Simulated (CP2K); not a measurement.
## Core excitations of ethyl trifluoroacetate

Aim: the absorption lines of gas-phase ethyl trifluoroacetate (O K edge), atom by atom, and how they depend on functional, basis and the core-level correction.

Main program and level: CP2K 2026.2; linear-response TDDFT with core-valence separation, all-electron GAPW.

## (1) The starting structure

Bond lengths: C1–C2 1.516 Å, C2–O3 1.433 Å, O3–C4 1.372 Å, C4–O5 1.228 Å, C4–C6 1.528 Å, C6–F7 1.364 Å, C6–F8 1.363 Å, C6–F9 1.364 Å, C1–H10 1.094 Å, C1–H11 1.095 Å, C1–H12 1.095 Å, C2–H13 1.096 Å, C2–H14 1.096 Å. Angles: C1–C2–O3 108.2°, C1–C2–H13 109.7°, C1–C2–H14 109.7°, O3–C2–H13 109.7°, O3–C2–H14 109.7°, H13–C2–H14 109.8°, C2–C1–H10 110.9°, C2–C1–H11 110.6°, C2–C1–H12 110.6°, H10–C1–H11 108.9°, H10–C1–H12 108.9°, H11–C1–H12 106.9°, C2–O3–C4 114.5°, O3–C4–O5 123.7°.

## (2) Relaxing the start structure

The start structure is a rough guess, built from the bonding pattern.

run.inp

```
&GLOBAL
  PROJECT mol
  RUN_TYPE GEO_OPT
  PRINT_LEVEL LOW
  PREFERRED_DIAG_LIBRARY SCALAPACK
&END GLOBAL
&MOTION
  &GEO_OPT
    OPTIMIZER BFGS
    MAX_ITER 60
    MAX_FORCE 6.0E-4
    MAX_DR 6.0E-3
    RMS_DR 3.0E-3
  &END GEO_OPT
&END MOTION
&FORCE_EVAL
  &DFT
    BASIS_SET_FILE_NAME BASIS_MOLOPT_UZH
    POTENTIAL_FILE_NAME POTENTIAL_UZH
    CHARGE 0
    &MGRID
      CUTOFF 320
      REL_CUTOFF 40
    &END MGRID
    &SCF
      EPS_SCF 1.0E-6
      MAX_SCF 60
    &END SCF
    &XC
      &XC_FUNCTIONAL PBE
      &END XC_FUNCTIONAL
    &END XC
  &END DFT
  &SUBSYS
    &CELL
      ABC 14 14 14
      PERIODIC XYZ
    &END CELL
    &TOPOLOGY
      &CENTER_COORDINATES
      &END CENTER_COORDINATES
    &END TOPOLOGY
    &COORD
      C    -2.315900    0.342700    0.161500
      C    -1.126400   -0.480600   -0.292800
      O     0.068800    0.197400    0.114300
      C     1.231900   -0.440800   -0.234100
      O     1.267900   -1.505600   -0.844500
      C     2.444800    0.357100    0.241900
      F     2.485900    1.609500   -0.297300
      F     3.632000   -0.231600   -0.076000
      F     2.455600    0.526300    1.595500
      H    -3.255400   -0.136500   -0.127700
      H    -2.303700    0.470000    1.249000
      H    -2.280600    1.345500   -0.276900
      H    -1.140700   -0.580800   -1.383800
      H    -1.164300   -1.472700    0.170700
    &END COORD
    &KIND C
      BASIS_SET TZV2P-MOLOPT-PBE-GTH-q4
      POTENTIAL GTH-PBE-q4
    &END KIND
    &KIND O
      BASIS_SET TZV2P-MOLOPT-PBE-GTH-q6
      POTENTIAL GTH-PBE-q6
    &END KIND
    &KIND F
      BASIS_SET TZV2P-MOLOPT-PBE-GTH-q7
      POTENTIAL GTH-PBE-q7
    &END KIND
    &KIND H
      BASIS_SET TZV2P-MOLOPT-PBE-GTH-q1
      POTENTIAL GTH-PBE-q1
    &END KIND
  &END SUBSYS
&END FORCE_EVAL
```

The run is started by

```bash
$ OMP_NUM_THREADS=2 cp2k.psmp -i run.inp -o run.out
```

Numbers of over 12 decimals in the logs are rounded to 6 here.

The log of the run:

```text
 [... set-up and first SCF ...]
    17 DIIS/Diag.  0.17E-05    1.9     0.00000076      -130.5114227071 -6.85E-12
  *** SCF run converged in    17 steps ***
  Electronic density on regular grids:        -53.9999997765        0.0000002235
  Core density on regular grids:               53.9999999978       -0.0000000022
  Total charge density on r-space grids:        0.0000002213
  Total charge density g-space grids:           0.0000002213
  Overlap energy of the core charge distribution:               1.72148e-06
[...]
Total charge density on r-space grids:        0.0000014535
  Total charge density g-space grids:           0.0000014535
  Overlap energy of the core charge distribution:               1.7369e-06
  Self energy of the core charge distribution:               -336.501555
  Core Hamiltonian energy:                                     97.049901
  Hartree energy:                                             138.628656
  Exchange-correlation energy:                                -29.693685
  Total energy:                                              -130.516681
 ENERGY| Total FORCE_EVAL ( QS ) energy [hartree]           -130.516681
```

Wall time 10 min (2 threads of Arm Neoverse V1, shared host); peak memory 1.6 GiB.

The optimisation converged. Bond lengths (Å): C1–C2 1.511, C2–O3 1.475, O3–C4 1.349, C4–O5 1.215, C4–C6 1.559, C6–F7 1.369, C6–F8 1.351, C6–F9 1.365, C–H 1.097 to 1.099.

## (3) O K edge, PBEh(45%), aug-cc-pVDZ

One atom of each bonding pattern is excited: O3 (bonded to 2 C) and O5 (bonded to C).

run.inp

```
&GLOBAL
  PROJECT mol
  RUN_TYPE ENERGY
  PRINT_LEVEL LOW
  PREFERRED_DIAG_LIBRARY SCALAPACK
&END GLOBAL
&FORCE_EVAL
  &DFT
    BASIS_SET_FILE_NAME EMSL_BASIS_SETS
    POTENTIAL_FILE_NAME POTENTIAL
    AUTO_BASIS RI_XAS MEDIUM
    CHARGE 0
    &MGRID
      CUTOFF 300
      REL_CUTOFF 50
      NGRIDS 5
    &END MGRID
    &QS
      METHOD GAPW
    &END QS
    &POISSON
      PERIODIC NONE
      PSOLVER WAVELET
    &END POISSON
    &SCF
      SCF_GUESS ATOMIC
      EPS_SCF 1.0E-07
      MAX_SCF 60
    &END SCF
    &XC
      &XC_FUNCTIONAL
        &HYB_GGA_XC_PBEH
          _BETA 0.45
        &END HYB_GGA_XC_PBEH
      &END XC_FUNCTIONAL
      &HF
        FRACTION 0.45
        &MEMORY
          MAX_MEMORY 3600
        &END MEMORY
      &END HF
    &END XC
    &XAS_TDP
      &DONOR_STATES
        DEFINE_EXCITED BY_INDEX
        ATOM_LIST 3 5
        STATE_TYPES 1s 1s
        N_SEARCH 9
        LOCALIZE
      &END DONOR_STATES
      TAMM_DANCOFF T
      N_EXCITED 30
      GRID O 150 200
      &KERNEL
        RI_REGION 3
        &XC_FUNCTIONAL
          &HYB_GGA_XC_PBEH
            _BETA 0.45
          &END HYB_GGA_XC_PBEH
        &END XC_FUNCTIONAL
        &EXACT_EXCHANGE
          FRACTION 0.45
        &END EXACT_EXCHANGE
      &END KERNEL
    &END XAS_TDP
    &LOCALIZE
    &END LOCALIZE
  &END DFT
  &SUBSYS
    &CELL
      ABC 15 15 15
      PERIODIC NONE
    &END CELL
    &TOPOLOGY
      &CENTER_COORDINATES
      &END CENTER_COORDINATES
    &END TOPOLOGY
    &COORD
      C    -2.312911    0.367157    0.183847
      C    -1.151063   -0.475619   -0.289342
      O     0.097144    0.205102    0.104404
      C     1.220944   -0.452847   -0.247551
      O     1.307094   -1.509647   -0.840719
      C     2.457845    0.364123    0.236358
      F     2.448269    1.614050   -0.321869
      F     3.617401   -0.242073   -0.101509
      F     2.446165    0.485291    1.596196
      H    -3.251194   -0.124707   -0.108225
      H    -2.310174    0.476485    1.275461
      H    -2.294821    1.365347   -0.271045
      H    -1.133221   -0.597289   -1.380368
      H    -1.141478   -1.475374    0.164362
    &END COORD
    &KIND C
      BASIS_SET aug-cc-pVDZ
      POTENTIAL ALL
    &END KIND
    &KIND O
      BASIS_SET aug-cc-pVDZ
      POTENTIAL ALL
    &END KIND
    &KIND F
      BASIS_SET aug-cc-pVDZ
      POTENTIAL ALL
    &END KIND
    &KIND H
      BASIS_SET aug-cc-pVDZ
      POTENTIAL ALL
    &END KIND
  &END SUBSYS
&END FORCE_EVAL
```

The log of the run:

```text
[banner, memory and clock lines left out]
 [... set-up lines ...]
 [... banner ...]
 TOTAL NUMBERS AND MAXIMUM NUMBERS
  Total number of            - Atomic kinds:                                   4
                             - Atoms:                                         14
                             - Shell sets:                                    97
                             - Shells:                                       106
                             - Primitive Cartesian functions:                188
                             - Cartesian basis functions:                    270
                             - Spherical basis functions:                    252
  Maximum angular momentum of the orbital basis functions:                     2
 SCF PARAMETERS         Density guess:                                    ATOMIC
                        max_scf:                                              60
                        max_scf_history:                                       0
                        max_diis:                                              4
                        eps_scf:                                        1.00E-07
                        eps_scf_history:                                0.00E+00
                        eps_diis:                                       1.00E-01
                        eps_eigval:                                     1.00E-05
                        level_shift [a.u.]:                             0.000000
                        Mixing method:                           DIRECT_P_MIXING
                        No outer SCF
 Extrapolation method: initial_guess
 Number of electrons:                                                         72
 Number of occupied orbitals:                                                 36
 Number of molecular orbitals:                                                36
 Number of orbital functions:                                                252
 Number of independent orbital functions:                                    252
 SCF WAVEFUNCTION OPTIMIZATION
  Step     Update method      Time    Convergence         Total energy    Change
     1 P_Mix/Diag. 0.40E+00   35.8     0.48949644      -606.7475774785 -6.07E+02
     2 P_Mix/Diag. 0.40E+00    6.2     0.29869845      -605.7518491530  9.96E-01
     3 P_Mix/Diag. 0.40E+00    6.2     0.18372578      -605.3127670600  4.39E-01
     4 P_Mix/Diag. 0.40E+00    6.1     0.11556942      -605.1098442619  2.03E-01
     5 P_Mix/Diag. 0.40E+00    6.1     0.07928921      -605.0105811339  9.93E-02
     6 DIIS/Diag.  0.42E-02    6.1     0.08013912      -604.9593898498  5.12E-02
     7 DIIS/Diag.  0.16E-02    6.1     0.00201725      -604.8951653940  6.42E-02
     8 DIIS/Diag.  0.10E-02    6.2     0.00075285      -604.8951728634 -7.47E-06
     9 DIIS/Diag.  0.82E-03    6.3     0.00066880      -604.8951741624 -1.30E-06
    10 DIIS/Diag.  0.40E-03    6.2     0.00017411      -604.8951751228 -9.60E-07
    11 DIIS/Diag.  0.67E-04    6.2     0.00003801      -604.8951752143 -9.15E-08
    12 DIIS/Diag.  0.31E-04    6.2     0.00000750      -604.8951752190 -4.71E-09
    13 DIIS/Diag.  0.67E-05    6.1     0.00000291      -604.8951752198 -7.88E-10
    14 DIIS/Diag.  0.37E-05    6.2     0.00000187      -604.8951752198 -5.09E-11
    15 DIIS/Diag.  0.28E-05    6.1     0.00000089      -604.8951752198 -7.39E-12
    16 DIIS/Diag.  0.75E-06    6.1     0.00000034      -604.8951752198 -3.98E-12
    17 DIIS/Diag.  0.26E-06    6.1     0.00000008      -604.8951752198  0.00E+00
  *** SCF run converged in    17 steps ***
  Electronic density on regular grids:        -51.6350396589       20.3649603411
  Core density on regular grids:               72.0000000000        0.0000000000
  Hard and soft densities (Lebedev):         -283.6565070890     -263.2915499098
  Total Rho_soft + Rho1_hard - Rho1_soft      -71.9999968381
  Total charge density (r-space):               0.0000031619
  Total Rho_soft + Rho0_soft (g-space):         0.0000027998
  Overlap energy of the core charge distribution:               5.45228e-06
  Self energy of the core charge distribution:               -583.013766
  Core Hamiltonian energy:                                    -54.384116
  Hartree energy:                                             152.198676
  Exchange-correlation energy:                                -15.674239
  Hartree-Fock Exchange energy:                               -31.068476
  GAPW| Exc from hard and soft atomic rho1:                   -24.712091
  GAPW| local Eh = 1 center integrals:                        -48.241169
  Total energy:                                              -604.895175
  !===========================================================================!
  !                              XAS TDP                                      !
  !    Starting TDDFPT driven X-rays absorption spectroscopy calculations     !
  !===========================================================================!
  # Create and initialize the XAS_TDP environment
 LOCALIZE| The spread relative to a set of orbitals is computed
 LOCALIZE| Orbitals to be localized: Those with index between          1 and        9
 LOCALIZE| Spread defined by the Berry phase operator
 LOCALIZE| Optimal unitary transformation generated by Jacobi algorithm
  XAS_TDP| Reference calculation: Restricted Closed-Shell Kohn-Sham
  XAS_TDP| Tamm-Dancoff Approximation (TDA): On
  XAS_TDP| Transition Dipole Representation: VELOCITY
  XAS_TDP| EPS_PGF_XAS: 1.0E-05 (= EPS_PGF_ORB)
  XAS_TDP| EPS_FILTER: 1.0E-10
  XAS_TDP| Radial Grid(s) Info: Kind,  na,  nr
                                   O, 150, 200
  XAS_TDP| RI Region's Radius:  3.00 Ang
  XAS_TDP| XC Kernel Functional(s) used for the kernel:
 [... set-up lines ...]
  XAS_TDP| Exact Exchange Kernel: Yes
  EXACT_EXCHANGE| Scale: 0.450
  EXACT_EXCHANGE| Potential : Coulomb
  EXACT_EXCHANGE| EPS_SCREENING: 1.0E-08
  XAS_TDP| Overlap matrix occupation:  1.00
  # Localizing core orbitals for better identification
    Spread Functional     sum_in -w_i ln(|z_in|^2)    sum_in w_i(1-|z_in|^2)
                          sum_in w_i(1-|z_in|^2)/n
    Initial Spread (Berry) :                 2.1517467062        2.1329684485
                                             0.2369964943
    Localization by iterative Jacobi rotation
    Localization  for spin   1 converged in      2 iterations
    Spread Functional     sum_in -w_i ln(|z_in|^2)    sum_in w_i(1-|z_in|^2)
                          sum_in w_i(1-|z_in|^2)/n
    Total Spread (Berry) :                   0.6258403491        0.6254338325
                                             0.0694926481
  # Diagonalize localized MOs wrt the KS matrix in the subspace of each excited
    atom for better donor state identification.
  # Assign the relevant subset of the    9  lowest energy MOs to excited atoms
                    Associated    Associated        Distance to   MO spread (Ang^2)
  Spin  MO index    atom index     atom kind    MO center (Ang)   -w_i ln(|z_ij|^2)
     1         4             3             O          1.080E-04           1.498E-02
     1         5             5             O          1.348E-04           1.498E-02
  # Integrating the xc kernel on the atomic grids ...
      Excited atom, natoms in RI_REGION:
                 3                   12
                 5                    8
  # Computing the RI 3-center Coulomb integrals ...
  # Computing the RI 3-center Exchange integrals for batch    1(/   1) of 2 atoms of kind: O
  # Start of calculations for donor state of type 1s for atom   3 of kind O
    The following localized MO(s) have been associated with the donor state(s)
    based on the overlap with the components of a minimal STO basis:
                                             Spin   MO index     overlap(sum)
                                                1          4          0.99622
    The next best overlap for spin 1 is 0.00000 for MO with index    1
    Mulliken population analysis retricted to the associated MO(s) yields:
                                                  Spin  MO index     charge
                                                     1         4      0.996
    Calculations done:
    First singlet XAS excitation energy (eV):                530.374649
  # Start of calculations for donor state of type 1s for atom   5 of kind O
    The following localized MO(s) have been associated with the donor state(s)
    based on the overlap with the components of a minimal STO basis:
                                             Spin   MO index     overlap(sum)
                                                1          5          0.99619
    The next best overlap for spin 1 is 0.00000 for MO with index    1
    Mulliken population analysis retricted to the associated MO(s) yields:
                                                  Spin  MO index     charge
                                                     1         5      0.996
    Calculations done:
    First singlet XAS excitation energy (eV):                527.199726
  !===========================================================================!
  !     End of TDDFPT driven X-rays absorption spectroscopy calculations      !
  !===========================================================================!
 ENERGY| Total FORCE_EVAL ( QS ) energy [hartree]           -604.895175
```

Elapsed: 2.5 min, on 2 threads; peak memory 3.5 GiB; 4.4 min of CPU time.

252 basis functions. The leading line of an atom is its first one with 35 % of the strongest within 2.5 eV of its lowest line over the strength cut. The first lines with a strength over 0.0015, states within 0.01 eV together:

| atom | energy (eV) | states | strength, one atom |
| --- | --- | --- | --- |
| O3 (bonded to 2 C) | 530.38 | 1 | 0.0185 |
|  | 532.75 | 1 | 0.0302 |
|  | 533.37 | 1 | 0.0028 |
|  | 534.33 | 1 | 0.0045 |
|  | 534.59 | 1 | 0.0048 |
|  | 535.10 | 1 | 0.0274 |
|  | 535.34 | 2 | 0.0040 |
| O5 (bonded to C) | 527.20 | 1 | 0.0419 |
|  | 533.74 | 1 | 0.0053 |
|  | 534.08 | 1 | 0.0042 |
|  | 534.41 | 1 | 0.0086 |
|  | 534.74 | 1 | 0.0034 |
|  | 535.32 | 1 | 0.0017 |
|  | 535.58 | 1 | 0.0035 |

On this uncorrected scale the thresholds (GW2X ionisation energy less its shift, from the run below) lie at O3 535.3 and O5 534.0 eV; lines above them are discretised continuum.

Broadened with Gaussians of full width 0.5 eV, alike atoms added (oscillator strength per eV; rows of zeros left out):

| E (eV) | sum | O3 | O5 |
| --- | --- | --- | --- |
| 526.75 | 0.008 | 0.000 | 0.008 |
| 527.00 | 0.051 | 0.000 | 0.051 |
| 527.25 | 0.077 | 0.000 | 0.077 |
| 527.50 | 0.029 | 0.000 | 0.029 |
| 527.75 | 0.003 | 0.000 | 0.003 |
| 530.00 | 0.007 | 0.007 | 0.000 |
| 530.25 | 0.029 | 0.029 | 0.000 |
| 530.50 | 0.029 | 0.029 | 0.000 |
| 530.75 | 0.007 | 0.007 | 0.000 |
| 532.00 | 0.001 | 0.000 | 0.001 |
| 532.25 | 0.004 | 0.003 | 0.001 |
| 532.50 | 0.028 | 0.028 | 0.000 |
| 532.75 | 0.057 | 0.057 | 0.000 |
| 533.00 | 0.032 | 0.030 | 0.001 |
| 533.25 | 0.011 | 0.008 | 0.003 |
| 533.50 | 0.011 | 0.004 | 0.006 |
| 533.75 | 0.014 | 0.001 | 0.013 |
| 534.00 | 0.018 | 0.003 | 0.015 |
| 534.25 | 0.031 | 0.011 | 0.020 |
| 534.50 | 0.036 | 0.015 | 0.020 |
| 534.75 | 0.032 | 0.021 | 0.011 |
| 535.00 | 0.055 | 0.050 | 0.005 |
| 535.25 | 0.057 | 0.050 | 0.007 |
| 535.50 | 0.029 | 0.019 | 0.010 |
| 535.75 | 0.014 | 0.006 | 0.008 |
| 536.00 | 0.015 | 0.008 | 0.007 |
| 536.25 | 0.017 | 0.011 | 0.007 |
| 536.50 | 0.015 | 0.010 | 0.006 |
| 536.75 | 0.016 | 0.011 | 0.005 |
| 537.00 | 0.018 | 0.011 | 0.007 |
| 537.25 | 0.030 | 0.009 | 0.021 |
| 537.50 | 0.037 | 0.010 | 0.026 |
| 537.75 | 0.022 | 0.009 | 0.013 |
| 538.00 | 0.020 | 0.007 | 0.013 |

(Continued in part 2 of 2.)

[Banner, clock and machine lines of the logs are left out without a mark of their own.]

[Logs are printed without paths, hosts, clocks, repeated set-up lines and the standing remarks that a program may print on its own settings, such as how far it seeks lower states.]

[Hosts, paths, dates, database ids (printed as entryN), source tags and the programs' standing remarks are cut or masked in the printed files.]
